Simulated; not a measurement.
# MoSeS (2H monolayer (Janus)): G0W0 under other settings

Aim: change settings of a G0W0 run on MoSeS (2H monolayer (Janus)) and see what moves.

Program: an electronic-structure code. Level of theory: G0W0 on PBE, plane waves, PAW; PAW set soft_1. Results are calculated unless marked as measured.

In doubt: GW ran without a cut-off Coulomb interaction for the vacuum (step 4), so the values of those runs are not to be relied on.

## (1) Starting point

The cell holds 3 atoms: 1 Mo, 1 S and 1 Se. Cell: a = 3.252 Å, b = 3.252 Å, c = 29.700 Å, α = 90.0°, β = 90.0°, γ = 120.0°. Vacuum lies along c.

The structure was relaxed with PBE. The runs that relaxed it are not among those shown. The Coulomb interaction is cut off across the vacuum.

## (2) The base run: 3×3×1 mesh, 245 empty bands, screening to 54 eV, PAW set soft_1 files

G0W0 replaces the xc potential by the self-energy, built once from these orbitals. Only a window of levels is corrected, while the sums run over the empty bands that the input names. This step takes PAW set soft_1 files.

File input.yaml:

```yaml
crystal:
  lattice:
    - [3.2515925541, 0.0, 0.0]
    - [-1.625796277, 2.8159617546, 0.0]
    - [0.0, 0.0, 29.7]
  atoms:
    - { symbol: Mo, position: [0.3333333333, 0.6666666667, 0.5029576217] }
    - { symbol: S, position: [0.6666666667, 0.3333333333, 0.554386657] }
    - { symbol: Se, position: [0.6666666667, 0.3333333333, 0.445613343] }
  periodic: [true, true, false]
kpoints:
  mp_grid: { grid: [3, 3, 1] }
hamiltonian:
  xc: pbe
  pseudopotentials: { kind: paw, paw: { folder: soft_1 } }
scf:
  occupations: { method: fixed }
gw:
  n_empty_bands: 245
  ecut_chi: 54.0
  qp_bands: [v2, c2]
  qp_kpoints: band_edges
  screening: { model: contour_deformation }
```

On the command line:

```console
dft run input.yaml --threads 4 --pin off --max-ram 17510MiB --backend cpu --events-out ev --progress --plain --runs-dir out
```

Numbers of over 12 decimals in the logs are rounded to 6 here.

Output:

```text
Engine: dft, aarch64-unknown-linux-gnu
Pseudopotentials: kind: paw
Pseudopotential: Mo, paw, valence charge 14, recommended cutoff 420 eV (normal), soft_1/Mo.paw
Pseudopotential: S, paw, valence charge 6, recommended cutoff 420 eV (normal), soft_1/S.paw
Pseudopotential: Se, paw, valence charge 16, recommended cutoff 420 eV (normal), soft_1/Se.paw
Functional definition: PBE
  parameter kappa = 0.804
  parameter beta = 0.066725
  exchange = pbe_x(kappa = kappa, mu = beta*pi^2/3)
  correlation = pbe_c(beta = beta)
Crystal: 3 atoms, lattice volume = 271.944 Å³
Basis set: ecut = 420 eV, 5427 PW (Γ)
Bands: 22, of which v1, the nominal top of the filled ones, is band 18 counted from 1 (17 counted from 0)
Symmetry: 6 space group operations
Space group: P3m1 (ITA 156), of the structure as read, at distance tolerance 6.5e-5 Å
k-points: 3 of 9 (time reversal used)
Non-local potential: Mo, projectors of the file, l = 0: 3, l = 1: 2, l = 2: 2, l = 3: 1
Non-local potential: S, projectors of the file, l = 0: 2, l = 1: 2, l = 2: 1
Non-local potential: Se, projectors of the file, l = 0: 2, l = 1: 2, l = 2: 3, l = 3: 1
PAW form: soft (Blöchl's): semilocal exchange-correlation on the pseudo side does not see the compensation charge
PAW one-centre angular grid: Mo, 590 points (default); XC on 64 Gauss nodes
PAW one-centre angular grid: S, 110 points (default); XC on 64 Gauss nodes
PAW one-centre angular grid: Se, 590 points (default); XC on 64 Gauss nodes
Initial density: superposition of atomic densities (neutral atoms: chi_scale 0, normalization atom)
Initial wavefunctions: pseudopotential atomic-orbital guess
Functional: x = pbe(κ = 0.804, μ = 0.219515), c = pbe(β = 0.066725)
SCF iter   1: F=—  HF=-11330.788546 eV  |F-HF|=—  |Δ(HF+E_count)|=         —  Δρ=3.57e-2  dr2=5.45e0  ethr=3.10e-3  ⟨swp⟩=7.7  Hψ=384  notcnv=0  defer=4
preconditioner: auto → Resta (q_TF=auto, 1.948 Å⁻¹)  ε∞=2.2  [insulator: Δε(μ)=1.742 eV  Ē_g=8.600 eV  n_scr=18 (ndim 8)  ℏωp=9.6 eV  f_vac=0.758  ε∞_Penn≈2.2  vacuum switching on, ρ_ref=5.4e-3 e/Å³]
SCF iter   2: F=—  HF=-11330.504657 eV  |F-HF|=—  |Δ(HF+E_count)|=   2.84e-1  Δρ=2.95e-2  dr2=7.56e0  ethr=3.10e-3  ⟨swp⟩=5.0  Hψ=211  notcnv=0  defer=3
SCF iter   3: F=—  HF=-11329.658955 eV  |F-HF|=—  |Δ(HF+E_count)|=   8.46e-1  Δρ=1.09e-2  dr2=3.48e-1  ethr=3.10e-3  ⟨swp⟩=6.0  Hψ=200  notcnv=0  defer=6
SCF iter   4: F=—  HF=-11329.591966 eV  |F-HF|=—  |Δ(HF+E_count)|=   6.70e-2  Δρ=2.97e-3  dr2=3.75e-2  ethr=9.66e-4  ⟨swp⟩=3.7  Hψ=148  notcnv=0  defer=6
SCF iter   5: F=—  HF=-11329.600137 eV  |F-HF|=—  |Δ(HF+E_count)|=   8.17e-3  Δρ=2.15e-3  dr2=1.27e-1  ethr=1.04e-4  ⟨swp⟩=5.0  Hψ=123  notcnv=0  defer=6  recentre
[...]
SCF iter  10: F=-11329.589656 eV  HF=-11329.589656 eV  |F-HF|=6.86e-8  |Δ(HF+E_count)|=   2.43e-7  Δρ=4.11e-6  dr2=8.87e-8  ethr=2.78e-10  ⟨swp⟩=10.0  Hψ=485  notcnv=0
SCF 1 converged in 10 iterations: F = -11329.589656 eV  dr2 = 8.87e-8
[...]
NSCF: frozen V_eff on 3 k-points
G₀W₀ screening: q 1/3
[... further progress lines ...]
NSCF: frozen V_eff on 1 k-points
SCF converged after 10 iterations
Free energy (F): -11329.589656 eV
Harris-Foulkes:  -11329.589656 eV  (|F-HF|=6.86e-8)
Internal energy: -11329.589656 eV  (E = F + TS)
E sigma→0 (E₀):  -11329.589656 eV
Fermi energy:    -5.579913 eV
--- Per-component energies (eV) ---
  E_band       = -1097.288414
  E_kinetic    = 637.940008
  E_local      = -79762.846305  (includes V_loc(G=0)·N_el)
  E_nonlocal   = -171.346916
  E_hartree    = 39474.405287
  E_xc         = -350.152889
  E_vxc        = -392.716558  (∫ρ·V_xc dr)
  E_paw        = -5950.268881  (= ΣΔE_a)
  E_vpaw       = -357.138625  (= ΣTr[D̂ρ^β])
  E_aug_tail   = -0.000329  (compensation charges beyond the density's cutoff)
  E_ewald      = 34792.680369
  E_smearing   = -0.000000  (= −TS)
  E_closure    = 0.000000  (closes the sum)
  Σ components = -11329.589656   (vs F -11329.589656, Δ=0.00e0)
--- Band table (eV) ---
  k-point 0: bands = [... 14 lower, -7.5636, -6.8324, -6.8324, -5.6358, -2.8415, -2.8415, -2.5326, -2.5326]
  k-point 1: bands = [... 14 lower, -8.3115, -7.3420, -6.7556, -6.4938, -3.5393, -3.4637, -2.3766, -1.6604]
  k-point 2: bands = [... 14 lower, -9.0904, -8.5604, -7.7468, -5.5799, -4.0491, -2.7963, -2.2716, -1.0262]
--- G₀W₀: contour deformation, 7 samples at zero and on the imaginary axis and 1 off it, 9 q-points, 245 empty bands' worth ---
  eigenvalues of the whole cell's RPA ε∞ on this k-mesh (on a slab, of 1 + 4πα/V) = 1.1738, 4.9381, 4.9381; static W/v taken at q = 0 is 0.406065
  bands read: the sum over 263 bands ends inside a degenerate multiplet in 1 slot, whose members it reads at an even weight; the widest, k=0: bands 263 to 264 (counted from 1) at 1/2 each
  gw.qp_kpoints: band_edges: 3 of 3 stored k-points solved, in 1 pass; an edge of the gap read off the rows below is read off those points alone
    ik  band        ε_KS         Σx   Σc(E_QP)       V_xc       Z   E_QP_lin       E_QP  E_QP is
     0    17     -6.8324   -20.2648     1.8096   -18.6944  0.6878    -6.5957    -6.5932  root
     0    18     -5.6358   -18.4142     1.0883   -17.5086  0.6893    -5.4544    -5.4531  root
     0    19     -2.8415   -13.6676    -4.0440   -18.4370  0.6885    -2.0804    -2.1161  root
     0    20     -2.8415   -13.6676    -4.0440   -18.4370  0.6885    -2.0804    -2.1161  root
     1    17     -6.7556   -19.2542     2.1654   -17.1745  0.6880    -6.6704    -6.6700  root
     1    18     -6.4938   -18.6280     1.5619   -17.1826  0.6815    -6.3780    -6.3773  root
     1    19     -3.5393   -14.0151    -4.0185   -18.6898  0.6858    -2.8548    -2.8831  root
     1    20     -3.4637   -15.2305    -4.0418   -20.0421  0.6813    -2.6530    -2.6939  root
     2    17     -7.7468   -19.5421     2.7744   -16.7932  0.6673    -7.7214    -7.7213  root
     2    18     -5.5799   -19.5132     1.0991   -18.6645  0.6861    -5.3319    -5.3295  root
     2    19     -4.0491   -15.3639    -4.1999   -20.3572  0.6793    -3.2124    -3.2557  root
     2    20     -2.7963   -13.0406    -4.2401   -17.9346  0.6922    -2.1143    -2.1423  root
```

The job ended after 18 s (4 threads of Arm Neoverse V1, shared host; peak memory 1.5 GiB).

Numbers from this step:

| Item | Value |
| --- | --- |
| bands summed | 263 |
| plane waves in the screening matrix | 209 |
| q-points in the mesh | 9 |
| G0W0 gap on the mesh | 2.074 eV |
| k of the valence top | 0.3333, 0.3333, 0 |
| k of the conduction bottom | 0.3333, 0.3333, 0 |
| starting gap on the mesh | 1.531 eV |
| Z at the valence top | 0.6861 |
| Z at the conduction bottom | 0.6793 |
| least direct G0W0 gap on the computed points | 2.074 eV |

The gap on the mesh goes from 1.53 eV to 2.07 eV, a correction of +0.54 eV. Between the two edge states, bare exchange in place of the xc potential would open the gap by 5.84 eV, and correlation takes back 5.30 eV.

## (3) Variant: taller cell

The cell differs from the one that the last finished run ended in (c 29.700 → 41.700 Å).

input.yaml, the sections that differ from step 2:

```yaml
crystal:
  lattice:
    - [3.2515925541, 0.0, 0.0]
    - [-1.625796277, 2.8159617546, 0.0]
    - [0.0, 0.0, 41.7]
  atoms:
    - { symbol: Mo, position: [0.3333333333, 0.6666666667, 0.5021065075] }
    - { symbol: S, position: [0.6666666667, 0.3333333333, 0.5387358204] }
    - { symbol: Se, position: [0.6666666667, 0.3333333333, 0.4612641796] }
  periodic: [true, true, false]
gw:
  n_empty_bands: 344
  ecut_chi: 54.0
  qp_bands: [v2, c2]
  qp_kpoints: band_edges
  screening: { model: contour_deformation }
# kpoints, hamiltonian, scf: as in step 2
```

Output:

```text
[...]
Crystal: 3 atoms, lattice volume = 381.820 Å³
Basis set: ecut = 420 eV, 7603 PW (Γ)
Bands: 22, of which v1, the nominal top of the filled ones, is band 18 counted from 1 (17 counted from 0)
Symmetry: 6 space group operations
[...]
k-points: 3 of 9 (time reversal used)
[...]
SCF iter   1: F=—  HF=-11330.788253 eV  |F-HF|=—  |Δ(HF+E_count)|=         —  Δρ=3.01e-2  dr2=5.45e0  ethr=3.10e-3  ⟨swp⟩=7.3  Hψ=369  notcnv=0  defer=4
[...]
SCF iter  10: F=-11329.589682 eV  HF=-11329.589682 eV  |F-HF|=5.95e-9  |Δ(HF+E_count)|=   1.01e-7  Δρ=1.36e-6  dr2=1.62e-8  ethr=2.78e-10  ⟨swp⟩=11.3  Hψ=319  notcnv=0
SCF 1 converged in 10 iterations: F = -11329.589682 eV  dr2 = 1.62e-8
[...]
NSCF: frozen V_eff on 3 k-points
G₀W₀ screening: q 1/3
[... further progress lines ...]
[...]
SCF converged after 10 iterations
Free energy (F): -11329.589682 eV
[...]
Internal energy: -11329.589682 eV  (E = F + TS)
E sigma→0 (E₀):  -11329.589682 eV
Fermi energy:    -5.579927 eV
[...]
--- Band table (eV) ---
  k-point 0: bands = [... 14 lower, -7.5636, -6.8324, -6.8324, -5.6358, -2.8414, -2.8414, -2.5326, -2.5326]
  k-point 1: bands = [... 14 lower, -8.3115, -7.3420, -6.7556, -6.4938, -3.5394, -3.4637, -2.3766, -1.6604]
  k-point 2: bands = [... 14 lower, -9.0904, -8.5603, -7.7468, -5.5799, -4.0491, -2.7962, -2.2716, -1.0262]
[...]
0    17     -6.8324   -20.2648     1.8090   -18.6944  0.6878    -6.5962    -6.5937  root
     0    18     -5.6358   -18.4141     1.0872   -17.5085  0.6893    -5.4555    -5.4541  root
     0    19     -2.8414   -13.6676    -4.0450   -18.4370  0.6886    -2.0816    -2.1171  root
     0    20     -2.8414   -13.6676    -4.0450   -18.4370  0.6886    -2.0816    -2.1171  root
     1    17     -6.7556   -19.2542     2.1651   -17.1745  0.6881    -6.6707    -6.6703  root
     1    18     -6.4938   -18.6280     1.5612   -17.1826  0.6815    -6.3787    -6.3780  root
     1    19     -3.5394   -14.0150    -4.0195   -18.6897  0.6858    -2.8560    -2.8841  root
     1    20     -3.4637   -15.2306    -4.0418   -20.0421  0.6814    -2.6531    -2.6940  root
     2    17     -7.7468   -19.5422     2.7744   -16.7932  0.6673    -7.7214    -7.7213  root
     2    18     -5.5799   -19.5133     1.0991   -18.6645  0.6862    -5.3320    -5.3295  root
     2    19     -4.0491   -15.3639    -4.2009   -20.3572  0.6793    -3.2135    -3.2567  root
     2    20     -2.7962   -13.0406    -4.2414   -17.9346  0.6922    -2.1158    -2.1436  root
```

Wall time 45 s (4 threads); peak memory 2.6 GiB.

The G0W0 gap on the mesh is 2.073 eV.

Against the base:

```tsv
setting	base	variant
empty bands	245	344
cell height (Å)	29.7	41.7
```

```tsv
quantity	variant	base
starting gap on the mesh	1.531	1.531
G0W0 gap on the mesh	2.073	2.074
least direct G0W0 gap on the computed points	2.073	2.074
Z at the valence top	0.686	0.686
Z at the conduction bottom	0.679	0.679
```

## (4) Variant: repeated sheets, Coulomb interaction not cut

The cell differs from the one that the last finished run ended in (c 41.700 → 27.200 Å).

input.yaml, the sections that differ from step 3:

```yaml
crystal:
  lattice:
    - [3.2515925541, 0.0, 0.0]
    - [-1.625796277, 2.8159617546, 0.0]
    - [0.0, 0.0, 27.2]
  atoms:
    - { symbol: Mo, position: [0.3333333333, 0.6666666667, 0.5032294619] }
    - { symbol: S, position: [0.6666666667, 0.3333333333, 0.5593854306] }
    - { symbol: Se, position: [0.6666666667, 0.3333333333, 0.4406145694] }
  periodic: [true, true, true]
gw:
  n_empty_bands: 224
  ecut_chi: 54.0
  qp_bands: [v2, c2]
  qp_kpoints: band_edges
  screening: { model: contour_deformation }
# kpoints, hamiltonian, scf: as in step 3
```

Output:

```text
[...]
Crystal: 3 atoms, lattice volume = 249.053 Å³
Basis set: ecut = 420 eV, 4987 PW (Γ)
Bands: 22, of which v1, the nominal top of the filled ones, is band 18 counted from 1 (17 counted from 0)
Symmetry: 6 space group operations
[...]
k-points: 3 of 9 (time reversal used)
[...]
SCF iter   1: F=—  HF=-11330.792061 eV  |F-HF|=—  |Δ(HF+E_count)|=         —  Δρ=3.73e-2  dr2=5.43e0  ethr=3.10e-3  ⟨swp⟩=5.7  Hψ=304  notcnv=0  defer=5
[...]
SCF iter  10: F=-11329.590483 eV  HF=-11329.590483 eV  |F-HF|=8.13e-10  |Δ(HF+E_count)|=   2.09e-7  Δρ=4.23e-6  dr2=2.05e-8  ethr=2.78e-10  ⟨swp⟩=8.7  Hψ=280  notcnv=0
SCF 1 converged in 10 iterations: F = -11329.590483 eV  dr2 = 2.05e-8
[...]
G₀W₀ screening: q 1/3
[... further progress lines ...]
[...]
SCF converged after 10 iterations
Free energy (F): -11329.590483 eV
[...]
Internal energy: -11329.590483 eV  (E = F + TS)
E sigma→0 (E₀):  -11329.590483 eV
Fermi energy:    -1.761577 eV
[...]
--- Band table (eV) ---
  k-point 0: bands = [... 14 lower, -3.7430, -3.0139, -3.0139, -1.8206, 0.9754, 0.9754, 1.2867, 1.2867]
  k-point 1: bands = [... 14 lower, -4.4943, -3.5226, -2.9370, -2.6774, 0.2804, 0.3545, 1.4406, 2.1575]
  k-point 2: bands = [... 14 lower, -5.2723, -4.7432, -3.9293, -1.7616, -0.2310, 1.0219, 1.5470, 2.7921]
[...]
0    17     -3.0139   -20.3371     1.8902   -18.6949  0.6888    -2.7686    -2.7660  root
     0    18     -1.8206   -18.4885     1.1656   -17.5075  0.6904    -1.6374    -1.6361  root
     0    19      0.9754   -13.6272    -4.0700   -18.4395  0.6895     1.7548     1.7178  root
     0    20      0.9754   -13.6272    -4.0700   -18.4395  0.6895     1.7548     1.7178  root
     1    17     -2.9370   -19.3224     2.2441   -17.1755  0.6887    -2.8403    -2.8399  root
     1    18     -2.6774   -18.6734     1.6305   -17.1837  0.6823    -2.5375    -2.5366  root
     1    19      0.2804   -13.9616    -4.0531   -18.6975  0.6867     0.9936     0.9631  root
     1    20      0.3545   -15.1960    -4.0621   -20.0421  0.6825     1.1802     1.1385  root
     2    17     -3.9293   -19.6315     2.8540   -16.7936  0.6680    -3.9133    -3.9133  root
     2    18     -1.7616   -19.5585     1.1734   -18.6653  0.6872    -1.4843    -1.4814  root
     2    19     -0.2310   -15.3488    -4.2129   -20.3569  0.6803     0.6065     0.5643  root
     2    20      1.0219   -12.9610    -4.2811   -17.9350  0.6932     1.7464     1.7149  root
```

It took 14 s on 4 threads; peak memory 1.3 GiB.

Against the base:

```tsv
setting	base	variant
empty bands	245	224
cell height (Å)	29.7	27.2
Coulomb cut-off	across the vacuum	none
```

```tsv
quantity	variant	base
starting gap on the mesh	1.531	1.531
G0W0 gap on the mesh	2.046	2.074
least direct G0W0 gap on the computed points	2.046	2.074
Z at the valence top	0.687	0.686
Z at the conduction bottom	0.680	0.679
```

## (5) What came out

```yaml
base: 2.07 eV, 18 s
taller_cell: 2.07 eV, 45 s
repeated_sheets_coulomb_interaction_not_cut: 2.05 eV, 14 s
```

In words: Taller cell: the gap moves by −0.001 eV and the time by a factor of 2.4. The variant differs from the base in empty bands and cell height together, so the change can't be laid to one of them. Repeated sheets, Coulomb interaction not cut: the gap moves by −0.03 eV; such settings are too crude to quote. The variant differs from the base in empty bands, cell height and Coulomb cut-off together, so the change can't be laid to one of them. All runs here use a coarse mesh and modest cutoffs; they test settings and are not final values. Mesh or cutoff lie under what a gap needs, so these runs test behaviour and cost; their gaps are not to be quoted. The mesh in the plane is coarse for a sheet; gap and any exciton binding can still move on denser ones. The many-body steps are scalar-relativistic: spin-orbit coupling is not in them.

[Paths, hosts, dates, memory and timing lines, banners, echoed tables and standing remarks are left out of the program output.]

[Logs are printed without paths, hosts, clocks, repeated set-up lines and the standing remarks that a program may print on its own settings, such as how far it seeks lower states.]

[Runs of the session that timed out or met a known fault of the program may be left out.]

[Cells called generated may have been cut or substituted from an entry of the Crystallography Open Database or the Materials Project.]

[Hosts, paths, dates, database ids (printed as entryN), source tags and the programs' standing remarks are cut or masked in the printed files.]
